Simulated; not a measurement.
# Offsets and T(E) for GaAs/GaP, part 2 of 3

Wanted: offsets, T(E) and decay with thickness for GaAs/GaP. The lead is GaAs zinc blende(001) and the layer set into it GaP zinc blende(001), on a common net of side 4.066 Å (+0.0 % and +4.4 % against typed lattice constants near PBE's). Layer spacings come from each crystal relaxed along the normal on that net, and the joins take bond lengths estimated from both crystals. The first steps treat the bulk crystals alone. r2SCAN has lattice constants of its own, so the true strain differs.

r2SCAN DFT, plane waves, PAW files (the session's first sound run).

So far, gap on path (eV): step 3 (the bulk crystal and its band edges, strain 0.0436, crystal GaP zinc blende(001)) 0.976; step 5 (band edges, strain 0, crystal GaAs zinc blende(001)) 0.724. Also slowest decay in the lead, at its filling level (Å⁻¹): step 6 (transmission through the layer, stack GaAs 14 / GaP 2 …) 0.0438.

**8. T(E) of the stack, stack GaAs 14 / GaP 8, barrier thickness 10.31 Å**

System of this step: GaAs (14) / GaP (8). The cell holds 22 atoms: 11 Ga, 7 As and 4 P. Cell: a = 4.066 Å, b = 4.066 Å, c = 30.064 Å, α = 86.1°, β = 86.1°, γ = 90.0°. Regions: 0: GaAs, 14 atoms (7 Ga and 7 As); 1: GaP, 8 atoms (4 Ga and 4 P). The structure's axis is c.

File input.yaml:

```yaml
crystal:
  lattice:
    - [4.066, 0.0, 0.0]
    - [0.0, 4.066, 0.0]
    - [2.033, 2.033, 29.9266722678]
  atoms:
    - { symbol: Ga, position: [0.0, 0.0, 0.0] }
    - { symbol: As, position: [0.476654084, -0.023345916, 0.0466918321] }
    - { symbol: Ga, position: [0.4533081679, 0.4533081679, 0.0933836642] }
    - { symbol: As, position: [-0.0700377481, 0.4299622519, 0.1400754963] }
    - { symbol: Ga, position: [-0.0933836642, -0.0933836642, 0.1867673284] }
    - { symbol: As, position: [0.3832704198, -0.1167295802, 0.2334591605] }
    - { symbol: Ga, position: [0.3599245037, 0.3599245037, 0.2801509925] }
    - { symbol: As, position: [-0.1634214123, 0.3365785877, 0.3268428246] }
    - { symbol: Ga, position: [-0.1867673284, -0.1867673284, 0.3735346567] }
    - { symbol: As, position: [0.2898867556, -0.2101132444, 0.4202264888] }
    - { symbol: Ga, position: [0.2665408395, 0.2665408395, 0.4669183209] }
    - { symbol: As, position: [-0.2568050765, 0.2431949235, 0.513610153] }
    - { symbol: Ga, position: [-0.2801509925, -0.2801509925, 0.5603019851] }
    - { symbol: As, position: [0.1965030914, -0.3034969086, 0.6069938172] }
    - { symbol: Ga, position: [0.172224231, 0.172224231, 0.6555515379] }
    - { symbol: P, position: [-0.3494304569, 0.1505695431, 0.6988609138] }
    - { symbol: Ga, position: [-0.3710851449, -0.3710851449, 0.7421702898] }
    - { symbol: P, position: [0.1072601672, -0.3927398328, 0.7854796657] }
    - { symbol: Ga, position: [0.0856054792, 0.0856054792, 0.8287890416] }
    - { symbol: P, position: [-0.4360492088, 0.0639507912, 0.8720984175] }
    - { symbol: Ga, position: [-0.4577038967, -0.4577038967, 0.9154077934] }
    - { symbol: P, position: [0.0206414153, -0.4793585847, 0.9587171694] }
kpoints:
  mp_grid: { grid: [6, 6, 1] }
scf:
  occupations: { method: fermi_dirac, width: 0.02585 }
  max_iter: 120
hamiltonian:
  xc: r2scan
output:
  eigenvalues: true
  transmission:
    leads: [[6, 8]]
    kpoints: [[0.0, 0.0]]
    e_range: [-1.86, 2.34]
    de: 0.05
  write_potential: true
  write_density: true
  volumetric_format: npy
```

Launch:

```sh
dft run input.yaml --threads 4 --pin off --max-ram 10240MiB --backend cpu --events-out ev --progress --plain --runs-dir out
```

The job ended after 2.6 min (4 threads of Arm Neoverse V1, shared host; peak memory 3.4 GiB).

One spin. The transmission, mean over the listed wavevectors by energy, zero at the Fermi level:

| energy (eV) | transmission, mean over the listed wavevectors |
| --- | --- |
| -1.86 | 2.91 |
| -1.71 | 2.97 |
| -1.56 | 2.72 |
| -1.41 | 2.28 |
| -1.26 | 1.85 |
| -1.16 | 1.62 |
| -1.01 | 1.36 |
| -0.86 | 1.16 |
| -0.71 | 1.00 |
| -0.56 | 0.835 |
| -0.41 | 0.544 |
| -0.26 | 0 |
| -0.11 | 0 |
| -0.01 | 0 |
| 0.04 | 0 |
| 0.19 | 0 |
| 0.29 | 0 |
| 0.44 | 0.492 |
| 0.59 | 0.516 |
| 0.74 | 0.610 |
| 0.89 | 0.583 |
| 1.04 | 0.826 |
| 1.19 | 1.51 |
| 1.34 | 1.82 |
| 1.49 | 2.11 |
| 1.64 | 2.33 |
| 1.74 | 2.45 |
| 1.89 | 2.52 |
| 2.04 | 2.36 |
| 2.19 | 1.41 |
| 2.34 | 0.967 |

At the listed wavevectors the lead's channels close after -0.41 eV and open again at +0.34 eV (grid energies). At +0.54 eV, 0.2 eV over the upper of these grid energies, the mean transmission is 0.46, and at -0.61 eV it is 0.90. In the worse lead the potential repeats within 0.4 meV, which the program lets pass.

**9. Transmission through the layer, stack GaAs 14 / GaP 12, barrier thickness 15.49 Å**

System of this step: GaAs (14) / GaP (12). The cell holds 26 atoms: 13 Ga, 7 As and 6 P. Cell: a = 4.066 Å, b = 4.066 Å, c = 35.229 Å, α = 86.7°, β = 86.7°, γ = 90.0°. Regions: 0: GaAs, 14 atoms (7 Ga and 7 As); 1: GaP, 12 atoms (6 Ga and 6 P). The structure's axis is c.

File input.yaml:

```yaml
crystal:
  lattice:
    - [4.066, 0.0, 0.0]
    - [0.0, 4.066, 0.0]
    - [2.033, 2.033, 35.111094265]
  atoms:
    - { symbol: Ga, position: [0.0, 0.0, 0.0] }
    - { symbol: As, position: [0.4801012873, -0.0198987127, 0.0397974255] }
    - { symbol: Ga, position: [0.4602025745, 0.4602025745, 0.0795948509] }
    - { symbol: As, position: [-0.0596961382, 0.4403038618, 0.1193922764] }
    - { symbol: Ga, position: [-0.0795948509, -0.0795948509, 0.1591897018] }
    - { symbol: As, position: [0.4005064364, -0.0994935636, 0.1989871273] }
    - { symbol: Ga, position: [0.3806077236, 0.3806077236, 0.2387845527] }
    - { symbol: As, position: [-0.1392909891, 0.3607090109, 0.2785819782] }
[... 14 atom lines left out ...]
    - { symbol: Ga, position: [0.0729651745, 0.0729651745, 0.854069651] }
    - { symbol: P, position: [-0.4454920329, 0.0545079671, 0.8909840658] }
    - { symbol: Ga, position: [-0.4639492403, -0.4639492403, 0.9278984807] }
    - { symbol: P, position: [0.0175935522, -0.4824064478, 0.9648128955] }
kpoints:
  mp_grid: { grid: [6, 6, 1] }
scf:
  occupations: { method: fermi_dirac, width: 0.02585 }
  max_iter: 120
hamiltonian:
  xc: r2scan
output:
  eigenvalues: true
  dos: { projected: true, e_range: [-5, 7], de: 0.05 }
  transmission:
    leads: [[6, 8]]
    kpoints: [[0.0, 0.0]]
    e_range: [-1.86, 2.34]
    de: 0.05
  write_potential: true
  write_density: true
  volumetric_format: npy
checkpoint:
  write: b12.run
  compress: false
  write_wavefunctions: false
```

Run time: 3.5 min. Hardware: 4 threads; peak memory 4.4 GiB.

One spin. The transmission, mean over the listed wavevectors by energy, zero at the Fermi level:

| energy (eV) | transmission, mean over the listed wavevectors |
| --- | --- |
| -1.810 | 2.48 |
| -1.610 | 2.49 |
| -1.410 | 2.99 |
| -1.210 | 1.87 |
| -1.010 | 1.10 |
| -0.810 | 0.865 |
| -0.610 | 0.720 |
| -0.410 | 0.413 |
| -0.210 | 0 |
| -0.010 | 0 |
| 0.190 | 0 |
| 0.390 | 0.0873 |
| 0.590 | 0.292 |
| 0.790 | 0.368 |
| 0.990 | 0.555 |
| 1.190 | 1.79 |
| 1.390 | 2.07 |
| 1.590 | 2.41 |
| 1.690 | 2.49 |
| 1.790 | 2.36 |
| 1.990 | 2.10 |
| 2.190 | 1.62 |

At the listed wavevectors the lead's channels close after -0.41 eV and open again at +0.39 eV (grid energies). At +0.59 eV, 0.2 eV over the upper of these grid energies, the mean transmission is 0.29, and at -0.61 eV it is 0.72. In the worse lead the potential repeats within 0.4 meV, which the program lets pass.

**10. Comparing the runs**

Times are for 4 threads of Arm Neoverse V1, shared host. The runs compared:

| no. | barrier thickness (Å) | potential step in the lower lead (meV) | time | memory (GiB) |
| --- | --- | --- | --- | --- |
| 1 | 2.53 | 0.3 | 71 s | 2.1 |
| 2 | 7.72 | 0.6 | 98 s | 2.8 |
| 3 | 10.31 | 0.4 | 2.6 min | 3.4 |
| 4 | 15.49 | 0.4 | 3.5 min | 4.4 |

The runs together. The transmission, mean over the listed wavevectors by energy, zero at the Fermi level:

| energy (eV) | 2.53 | 7.72 | 10.31 | 15.49 |
| --- | --- | --- | --- | --- |
| -1.810 | 2.64 | 2.71 | 2.96 | 2.48 |
| -1.610 | 2.68 | 2.41 | 2.84 | 2.49 |
| -1.410 | 2.71 | 2.13 | 2.28 | 2.99 |
| -1.210 | 2.72 | 1.89 | 1.73 | 1.87 |
| -1.110 | 2.72 | 1.77 | 1.52 | 1.35 |
| -1.010 | 2.72 | 1.66 | 1.36 | 1.10 |
| -0.810 | 2.68 | 1.42 | 1.11 | 0.865 |
| -0.610 | 2.36 | 1.04 | 0.896 | 0.720 |
| -0.410 | 0.970 | 0.533 | 0.544 | 0.413 |
| -0.210 | 0 | 0 | 0 | 0 |
| -0.010 | 0 | 0 | 0 | 0 |
| 0.190 | 0 | 0 | 0 | 0 |
| 0.390 | 0.898 | 0.495 | 0.314 | 0.0873 |
| 0.590 | 0.969 | 0.743 | 0.516 | 0.292 |
| 0.790 | 0.938 | 0.794 | 0.623 | 0.368 |
| 0.840 | 0.998 | 0.809 | 0.625 | 0.733 |
| 0.990 | 0.914 | 0.941 | 0.766 | 0.555 |
| 1.190 | 1.57 | 1.40 | 1.51 | 1.79 |
| 1.390 | 2.12 | 2.42 | 1.93 | 2.07 |
| 1.590 | 2.31 | 2.48 | 2.26 | 2.41 |
| 1.690 | 2.37 | 2.46 | 2.39 | 2.49 |
| 1.790 | 2.42 | 2.43 | 2.49 | 2.36 |
| 1.890 | 2.44 | 2.37 | 2.52 | 2.20 |
| 1.940 | 2.45 | 2.33 | 2.51 | 2.14 |
| 1.990 | 2.45 | 2.27 | 2.46 | 2.10 |
| 2.190 | 2.02 | 1.44 | 1.41 | 1.62 |

**11. Band offsets**

This step: Band offsets by the line-up of averaged potentials, r2SCAN DFT, plane waves, PAW files.

The middles of both crystals in the thickest stack are taken as bulk-like. The averaged potential there ties each bulk run's band edges to one scale.

File align.yaml:

```yaml
offset:
  left: { bulk: { run: GaAs.run }, window: [6.316, 11.905], period: 2.7947 }
  right: { bulk: { run: GaP.run }, window: [24.135, 29.299], period: 2.5922 }
  interface: { run: b12.run, axis: 3 }
```

Launch:

```sh
dft align-bands align.yaml -- --threads 4 --pin off
```

It took 0.09 s on 4 threads.

This step gave:

```
valence-band offset                            : -0.1959 eV
conduction-band offset                         : 0.05624 eV
line-up of the mean potentials                 : -1.841 eV
climb of the potential across the left window  : 2.79e-4 eV
climb of the potential across the right window : -0.003106 eV
```

The valence offset is -0.20 eV. Inside the windows the averaged potential varies by 0.0031 eV at most, within the program's limit of 0.03 eV. By hand: the valence edge lies +1.629 eV from the mean potential in the first crystal and +3.274 eV in the second, and the means differ by -1.841 eV across the join, so the offset is (+3.274) − (+1.629) + (-1.841) = -0.196 eV.

**12. The alignment as a diagram**

This step: Band alignment, r2SCAN DFT, plane waves, PAW files.

No new run: the edges on one scale.

The band alignment (eV, zero at the valence edge of the left side):

|  | conduction bottom | valence top |
| --- | --- | --- |
| GaAs (r2SCAN) | 0.72 | 0.00 |
| GaP (r2SCAN) | 0.78 | -0.20 |

**13. Relaxing the interfaces**

This step: r2SCAN DFT, plane waves, PAW files.

The stack is relaxed at a fixed cell, since the spacings at the joins were only estimated. The total length stays as laid. The atoms in the middle of the lead are held.

input.yaml: that of step 9 with these lines changed.

```diff
@@ -35,3 +35,3 @@
 scf:
-  occupations: { method: fermi_dirac, width: 0.02585 }
+  occupations: { method: fixed }
   max_iter: 120
@@ -39,16 +39,7 @@
   xc: r2scan
+relax:
+  f_tol: 0.03
+  max_steps: 40
+  constraints: [{ sites: [2, 3, 4, 5, 6, 7, 8, 9, 10, 11] }]
 output:
-  eigenvalues: true
-  dos: { projected: true, e_range: [-5, 7], de: 0.05 }
-  transmission:
-    leads: [[6, 8]]
-    kpoints: [[0.0, 0.0]]
-    e_range: [-1.86, 2.34]
-    de: 0.05
-  write_potential: true
-  write_density: true
-  volumetric_format: npy
-checkpoint:
-  write: b12.run
-  compress: false
-  write_wavefunctions: false
+  forces: true
```

Launch:

```sh
dft run input.yaml --threads 4 --pin off --max-ram 10240MiB --backend cpu --events-out ev --progress --plain --runs-dir out
```

Run time: 6.5 min. Hardware: 4 threads; peak memory 4.1 GiB.

The steps of the relaxation:

| step | energy less that of the first step (eV) | largest force component (eV/Å) |
| --- | --- | --- |
| 1 | 0.0000 | 0.3986 |
| 2 | -0.0232 | 0.0824 |
| 3 | -0.0243 | 0.0105 |

The atoms that moved most (Å):

| atom | dx | dy | dz | length |
| --- | --- | --- | --- | --- |
| Ga15 | 0.000 | 0.000 | -0.061 | 0.061 |
| Ga25 | 0.000 | 0.000 | -0.060 | 0.060 |
| P24 | 0.000 | 0.000 | -0.058 | 0.058 |
| Ga23 | 0.000 | 0.000 | -0.058 | 0.058 |
| P22 | 0.000 | 0.000 | -0.058 | 0.058 |
| P16 | 0.000 | 0.000 | -0.058 | 0.058 |
| Ga21 | 0.000 | 0.000 | -0.058 | 0.058 |
| P20 | 0.000 | 0.000 | -0.057 | 0.057 |

Final coordinates:

```cif
data_structure
_symmetry_space_group_name_H-M 'P 1'
_symmetry_Int_Tables_number 1
_cell_length_a 4.0660
_cell_length_b 4.0660
_cell_length_c 35.2286
_cell_angle_alpha 86.692
_cell_angle_beta 86.692
_cell_angle_gamma 90.000
_cell_volume 580.47
loop_
_atom_site_label
_atom_site_type_symbol
_atom_site_fract_x
_atom_site_fract_y
_atom_site_fract_z
_atom_site_occupancy
Ga1 Ga 0.99992 0.99992 0.00015 1
As2 As 0.48004 0.98005 0.03991 1
Ga3 Ga 0.46020 0.46020 0.07959 1
As4 As 0.94030 0.44030 0.11939 1
Ga5 Ga 0.92041 0.92041 0.15919 1
As6 As 0.40051 0.90051 0.19899 1
Ga7 Ga 0.38061 0.38061 0.23878 1
As8 As 0.86071 0.36071 0.27858 1
Ga9 Ga 0.84081 0.84081 0.31838 1
As10 As 0.32091 0.82091 0.35818 1
Ga11 Ga 0.30101 0.30101 0.39797 1
As12 As 0.78111 0.28111 0.43777 1
Ga13 Ga 0.76121 0.76121 0.47757 1
As14 As 0.24134 0.74134 0.51731 1
Ga15 Ga 0.22149 0.22149 0.55703 1
P16 P 0.70299 0.20299 0.59402 1
Ga17 Ga 0.68450 0.68450 0.63099 1
P18 P 0.16606 0.66605 0.66789 1
Ga19 Ga 0.14761 0.14761 0.70479 1
P20 P 0.62915 0.12915 0.74170 1
Ga21 Ga 0.61070 0.61070 0.77860 1
P22 P 0.09225 0.59225 0.81551 1
Ga23 Ga 0.07380 0.07379 0.85241 1
P24 P 0.55534 0.05534 0.88932 1
Ga25 Ga 0.53690 0.53690 0.92620 1
P26 P 0.01841 0.51840 0.96319 1
```

Numbers from this step:

```yaml
free_energy: -87892.4895 eV
fermi_energy: 7.206 eV
```

The largest force component on a free atom ends at 0.011 eV/Å.

**14. T(E) with relaxed joins, stack GaAs 14 / GaP 12, barrier thickness 15.49 Å**

This step: r2SCAN DFT, plane waves, PAW files; ballistic transmission by layer matching, the first crystal as both leads.

T(E) again on the relaxed positions.

File input.yaml:

```yaml
crystal:
  lattice:
    - [4.066, 0.0, 0.0]
    - [0.0, 4.066, 0.0]
    - [2.033, 2.033, 35.111094265]
  atoms:
    - { symbol: Ga, position: [-7.62857e-05, -7.73241e-05, 0.0001510799] }
    - { symbol: As, position: [0.4800449994, -0.0199544827, 0.0399087077] }
    - { symbol: Ga, position: [0.4602025746, 0.4602025746, 0.0795948509] }
    - { symbol: As, position: [-0.0596961382, 0.4403038618, 0.1193922764] }
    - { symbol: Ga, position: [-0.0795948509, -0.0795948509, 0.1591897018] }
    - { symbol: As, position: [0.4005064364, -0.0994935636, 0.1989871273] }
    - { symbol: Ga, position: [0.3806077237, 0.3806077236, 0.2387845527] }
    - { symbol: As, position: [-0.1392909891, 0.3607090109, 0.2785819782] }
[... 14 atom lines left out ...]
    - { symbol: Ga, position: [0.0737957313, 0.0737936561, 0.8524096605] }
    - { symbol: P, position: [-0.4446593759, 0.0553390158, 0.8893196242] }
    - { symbol: Ga, position: [-0.4630985211, -0.4630996212, 0.9261964754] }
    - { symbol: P, position: [0.0184053848, -0.481595797, 0.9631880444] }
kpoints:
  mp_grid: { grid: [6, 6, 1] }
scf:
  occupations: { method: fermi_dirac, width: 0.02585 }
  max_iter: 120
hamiltonian:
  xc: r2scan
output:
  eigenvalues: true
  dos: null
  transmission:
    leads: [[6, 8]]
    kpoints: [[0.0, 0.0]]
    e_range: [-1.86, 2.34]
    de: 0.05
  write_potential: true
  write_density: true
  volumetric_format: npy
checkpoint:
  write: relaxed.run
  compress: false
  write_wavefunctions: false
```

The job ended after 3.5 min (4 threads; peak memory 4.3 GiB; 13 min of CPU time).

This step gave:

```
Fermi energy                     : 7.691 eV
potential step in the lower lead : 1 meV
```

One spin. Table of transmission, mean over the listed wavevectors by energy, zero at the Fermi level:

| energy (eV) | transmission, mean over the listed wavevectors |
| --- | --- |
| -1.86 | 2.81 |
| -1.76 | 2.73 |
| -1.61 | 2.73 |
| -1.51 | 2.84 |
| -1.41 | 2.99 |
| -1.31 | 2.85 |
| -1.16 | 1.86 |
| -1.06 | 1.35 |
| -0.96 | 1.09 |
| -0.86 | 0.954 |
| -0.71 | 0.835 |
| -0.61 | 0.775 |
| -0.51 | 0.698 |
| -0.36 | 0 |
| -0.26 | 0 |
| -0.16 | 0 |
| -0.06 | 0 |
| -0.01 | 0 |
| 0.09 | 0 |
| 0.19 | 0 |
| 0.29 | 0 |
| 0.39 | 0.128 |
| 0.54 | 0.258 |
| 0.64 | 0.315 |
| 0.74 | 0.395 |
| 0.84 | 0.626 |
| 0.99 | 0.516 |
| 1.09 | 1.98 |
| 1.14 | 1.99 |
| 1.19 | 1.45 |
| 1.34 | 2.32 |
| 1.44 | 2.44 |
| 1.54 | 2.59 |
| 1.64 | 2.71 |
| 1.69 | 2.72 |
| 1.79 | 2.62 |
| 1.89 | 2.42 |
| 1.99 | 2.23 |
| 2.09 | 2.01 |
| 2.24 | 1.000 |
| 2.34 | 1.000 |

At the listed wavevectors the lead's channels close after -0.46 eV and open again at +0.34 eV (grid energies). At +0.54 eV, 0.2 eV over the upper of these grid energies, the mean transmission is 0.26, and at -0.66 eV it is 0.80. In the worse lead the potential repeats within 1 meV, which the program lets pass.

**15. Band offsets on the relaxed joins**

This step: Band offsets by the line-up of averaged potentials, r2SCAN DFT, plane waves, PAW files.

The spacings at the joins set the interface dipole, so the alignment is repeated on the relaxed stack.

File align.yaml:

```yaml
offset:
  left: { bulk: { run: GaAs.run }, window: [6.316, 11.905], period: 2.7947 }
  right: { bulk: { run: GaP.run }, window: [24.135, 29.299], period: 2.5922 }
  interface: { run: relaxed.run, axis: 3 }
```

Launch:

```sh
dft align-bands align.yaml -- --threads 4 --pin off
```

Run time: 0.09 s. Hardware: 4 threads.

Numbers from this step:

```yaml
valence_band_offset: -0.1396 eV
conduction_band_offset: 0.1126 eV
line_up_of_the_mean_potentials: -1.784 eV
climb_of_the_potential_across_the_left_window: -7.04e-4 eV
climb_of_the_potential_across_the_right_window: 4.83e-5 eV
```

The valence offset is -0.14 eV. Inside the windows the averaged potential varies by 0.0011 eV at most, within the program's limit of 0.03 eV. By hand: the valence edge lies +1.629 eV from the mean potential in the first crystal and +3.274 eV in the second, and the means differ by -1.784 eV across the join, so the offset is (+3.274) − (+1.629) + (-1.784) = -0.140 eV.

[end of part 2 of 3]

[Logs are printed without paths, hosts, clocks, repeated set-up lines and the standing remarks that a program may print on its own settings, such as how far it seeks lower states.]

[Hosts, paths, dates, database ids (printed as entryN), source tags and the programs' standing remarks are cut or masked in the printed files.]
